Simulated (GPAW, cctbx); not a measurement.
# Zn2Cr2Ga: deformation density and structure factors from DFT

Question: by how much does bonding change the X-ray structure factors of Zn2Cr2Ga, and what does a routine refinement make of it?

The cell comes from substitution in a known structure type and wasn't matched to any measured phase. All numbers below are calculated.

## 1. Find the equilibrium geometry

The density hangs on the geometry, so cell and atoms are relaxed first, with the symmetry held. The cutoff is set higher than for the density because stress converges slowly with plane waves.

Settings: GPAW 26.7.0, PBE, 570 eV, 5×5×4 k-points (along the axes of the calculation cell), Fermi–Dirac width 0.1 eV, spin-polarised, BFGS to 0.03 eV/Å.

```text
cell
1.0
     4.088000000    0.000000000    0.000000000
    -2.044000000    3.540311851    0.000000000
     0.000000000    0.000000000    5.023000000
Ga Zn Cr
1 2 2
Direct
0.000000000 0.000000000 0.000000000
0.666666667 0.333333333 0.857600000
0.333333333 0.666666667 0.142400000
0.666666667 0.333333333 0.379800000
0.333333333 0.666666667 0.620200000
```

```console
$ OMP_NUM_THREADS=1 mpirun -n 4 gpaw python run.py > gpaw.log
```

```text
BFGS:    0      -21.059591        1.766591
BFGS:    1      -21.210635        1.582777
BFGS:    2      -21.724447        0.865374
BFGS:    3      -21.820330        0.858407
...
BFGS:   10      -21.934313        0.076190
BFGS:   11      -21.935169        0.040852
BFGS:   12      -21.935670        0.025039
cell  4.2491 4.2491 5.3482  90.00 90.00 120.00
volume 83.626 A^3, largest force 0.017 eV/A, largest stress 0.24 GPa
```

The cell moved far, while the k-mesh and basis were chosen for the start, so the final shape may be somewhat biased.

After 12 steps the volume has changed by +15.0 % and the energy by -0.876 eV; the largest stress left is 0.24 GPa. It took 2.8 min on 4 cores of Intel(R) Xeon(R) Platinum 8488C (Sapphire Rapids) (shared host), peak memory 1.2 GiB.

Relaxed structure: P-3m1 (no. 164), a = 4.2491 Å, b = 4.2491 Å, c = 5.3482 Å, α = 90.00°, β = 90.00°, γ = 120.00°.

```
atom  mult.    x    y       z
 Ga1      1    0    0       0
 Zn1      2  2/3  1/3  0.8223
 Cr1      2  2/3  1/3  0.3320
```

## 2. The all-electron density

X-rays see the whole electron density, so the PAW density is rebuilt with its core regions. Subtracting spherical free atoms from the same code cancels the cores and leaves the deformation density Δρ, the part due to bonding.

Settings: PBE, 450 eV, 6×6×5 k-points (along the axes of the calculation cell), Fermi–Dirac width 0.1 eV, spin-polarised; primitive cell of 5 atoms.

```console
$ OMP_NUM_THREADS=1 mpirun -n 4 gpaw python run.py > gpaw.log
```

```text
|iter:   1|       0s |  -24.477470 | +0.30 |       |  +5.9824|
|iter:   2|       2s |  -22.501377 | -1.31 | -0.73 |  +6.0062|
|iter:   3|       3s |  -21.492108 | -1.20 | -0.85 |  +6.1708|
...
|iter:  11|      13s |  -21.854819c| -6.64 | -4.11c|  +7.1533|
|iter:  12|      14s |  -21.854818c| -7.15 | -4.44c|  +7.1539|
|iter:  13|      15s |  -21.854818c| -7.62c| -5.09c|  +7.1539|
```

```text
grid (42, 42, 54)  electrons 139.000  moved by bonding 1.017 e
deformation density beyond 0.5 A of the nuclei: max 0.061, min -0.195 e/A^3
atom        x       y       z   Voronoi charge  moment
Ga1    0.0000  0.0000  0.0000     -0.060      -0.08
Zn2    0.6667  0.3333  0.8223     -0.057      -0.03
Zn3    0.3333  0.6667  0.1777     -0.057      -0.03
Cr4    0.6667  0.3333  0.3320      0.087       3.18
Cr5    0.3333  0.6667  0.6680      0.087       3.18
mean inner potential of superposed free atoms 18.746 V
total magnetic moment 7.154 muB
```

Deformation density in a plane through the shortest contact of the Zn atom at the origin, in 0.01 e/Å³ (clipped at ±99); x from -1.6 to 4.2 Å, y from 2.4 down to -2.4 Å:

```text
 -2   .   .   7  -5  -2  -1   0  -1  -1   0  -1  -2  -4  -2   .
 -4 -18   .  -5  -3  -1   0   0   0   0   0   0   0  -2  -9 -12
 -1  -4  -2   1   2   2   1   0   0  -1  -1   0   1   1  -1  -4
  2   2   3   4   4   2   2   1   0  -1  -2  -1   1   3   2   0
  2   3   2   0  -2  -2   1   2   1  -2  -5  -6  -4   0   1   0
  1   3  -2  -7   .  -6  -2   3   2  -3  -2   . -14  -4  -1   0
  1   2  -4   .   .   .  -3   3   3  -2   .   .   .  -5  -2  -1
  1   2  -3  -7   .  -8  -3   3   2  -4 -19   .  -5  -3  -1   0
  2   2   0  -4  -5  -4   1   3   2  -1  -5  -2   1   2   2   1
  2   2   2   1   2   2   3   3   3   2   1   2   4   4   2   2
 -2  -1   1   3   3   1  -2  -2   0   2   3   2   1  -1  -2   1
 -7  -6   0   3   0  -5  -4  -5  -4   1   3  -1  -6   .  -6  -2
  .  -8  -2   2  -1  -5   .   .  -5   0   2  -4  -9   .   .  -4
```

Atoms in or within 0.15 Å of the plane: Zn (3.5, -2.4), Zn (0.0, 0.0), Cr (2.6, 0.0), Cr (-0.9, 2.4) Å. Dots mark points within about 0.45 Å of a nucleus; large values next to them are atomic features.

Ga gains most (-0.06 e) and Cr loses most (+0.09 e); Ga is the most electronegative element, but the order of the others doesn't follow electronegativity. Along the shortest contact from the Zn atom at the map's origin, Zn–Cr at 2.59 Å, Δρ is +0.04 e/Å³ at the midpoint: little piles up between the atoms, as is usual in a metallic crystal, which this run finds. At the midpoints of other shortest contacts it is +0.03 (Ga–Zn, 2.63 Å), +0.03 (Ga–Cr, 3.03 Å), +0.03 (Cr–Cr, 3.04 Å) and +0.02 (Zn–Zn, 3.10 Å) e/Å³. Point values carry grid noise of about 0.01 e/Å³. The cell's moment is 7.15 μB; the largest inside an atomic sphere is 3.18 μB. The run needed 13 iterations, 23 s.

## 3. From the density to structure factors

The Fourier components of Δρ, added to those of the free atoms, give the static X-ray structure factors; the Mott–Bethe relation turns them into the Fourier components V of the potential that fast electrons feel.

```text
static structure factors of the conventional cell: F in electrons, V (Mott-Bethe) in volts
   h  k  l      d  |F| table  |F| free   |F| DFT   change   |V| free  |V| DFT  change %
   0  0  1  5.3482    31.941    32.003    32.015    0.012     2.616    2.598     -0.7
   1  0  0  3.6798    19.851    19.748    19.639   -0.109     2.414    2.495      3.4
   1  0  1  3.0316    14.186    14.032    13.888   -0.144     2.575    2.647      2.8
   1  0 -1  3.0316    35.004    35.101    35.200    0.099     2.561    2.511     -1.9
   0  0  2  2.6741    24.335    24.156    24.018   -0.138     2.536    2.590      2.1
   1  0  2  2.1632    10.215    10.102     9.796   -0.306     1.202    1.280      6.5
   1  0 -2  2.1632   104.093   103.604   102.947   -0.657     8.928    9.097      1.9
   1  1  0  2.1245   103.814   103.317   102.736   -0.581     8.828    8.972      1.6
   1  1  1  1.9745    26.494    26.365    26.247   -0.118     1.561    1.587      1.6
   2  0  0  1.8399    15.118    15.021    14.831   -0.190     1.481    1.516      2.4
   0  0  3  1.7827    11.390    11.455    11.459    0.003     1.538    1.538     -0.0
   2  0  1  1.7398    30.007    29.789    29.695   -0.094     1.725    1.740      0.9
   2  0 -1  1.7398    10.387    10.468    10.414   -0.054     1.439    1.448      0.6
   1  1  2  1.6635    19.392    19.296    19.151   -0.145     1.718    1.740      1.3
```

The largest X-ray change is -0.66 e on 1 0 -2, 0.6 % of |F|. For electrons V goes as (Z − F)/g², so a change of F counts against Z − F, which is small at low angle and wherever the atoms' terms cancel: |V| of 102 moves by +6.5 % (1.20 to 1.28 V) against -3.0 % in |F|. The tabulated Hartree–Fock atoms differ from the free DFT atoms by up to 0.50 e, so the choice of reference atom matters too.

## 4. Refining ordinary atoms against data with bonding

Routine crystallography fits spherical atoms. To see the bias, intensities are simulated from tabulated atoms plus the DFT change ΔF, so that bonding alone can misfit (5510 reflections of the full sphere, merged to the counts below, to 0.4 Å, 0.5 % proportional noise plus counting noise, assumed isotropic U as listed, Δρ smeared by the mean U) and refined with cctbx over different ranges.

| range | data | R1 | GooF | U Ga1 (true 0.0045) | U Zn1 (true 0.0045) | U Cr1 (true 0.0049) | largest shift (Å) | Δρ max, min (e/Å³) |
| --- | --- | --- | --- | --- | --- | --- | --- | --- |
| all data | 564 | 0.0058 | 1.00 | 0.0045 | 0.0045 | 0.0049 | 0.0000 | 0.36, -0.32 |
| low resolution, d > 0.84 | 73 | 0.0039 | 1.18 | 0.0042 | 0.0043 | 0.0047 | 0.0003 | 0.07, -0.09 |
| high order, d < 0.75 | 464 | 0.0068 | 0.97 | 0.0045 | 0.0045 | 0.0049 | 0.0001 | 0.25, -0.25 |
| occupancies free, d > 0.7 | 120 | 0.0040 | 1.14 | 0.0045 | 0.0044 | 0.0048 | 0.0002 | 0.12, -0.12 |

With all data GooF is 1.00, so at this noise the bonding hardly shows; the top residual peak lies 1.28 Å from Cr and 1.34 Å from Zn, between them. No U is off by more than 3 s.u. at low resolution. With Ga1 held at 1 and the scale free, the other occupancies refine to Zn1 0.997(0.001) and Cr1 0.997(0.002), on sites that are all full: they absorb part of the misfit, and only ratios to the fixed site mean anything.

## 5. Answer

Bonding moves 1.02 e in the primitive cell of Zn2Cr2Ga and changes the structure factors of the conventional cell in the table above by at most 0.66 e (1 0 -2, 0.6 %), and among reflections above 2 % of the strongest by up to 3.0 % (102). The shortest bond, Zn–Cr, has Δρ = +0.04 e/Å³ at its midpoint, with no localised bond charge. With all data GooF is 1.00, so at this noise the bonding hardly shows. Limits: static density, frozen cores, no spin–orbit coupling; a ferromagnetic start is the only order tried, and the real ground state may be antiferromagnetic or insulating.

[Outputs are excerpts: Python notices, other lines and further rows are left out; steps that failed or that the build refused (PBEsol, TPSS) are not shown.]

[Logs are printed without paths, hosts, clocks, repeated set-up lines and the standing remarks that a program may print on its own settings, such as how far it seeks lower states.]
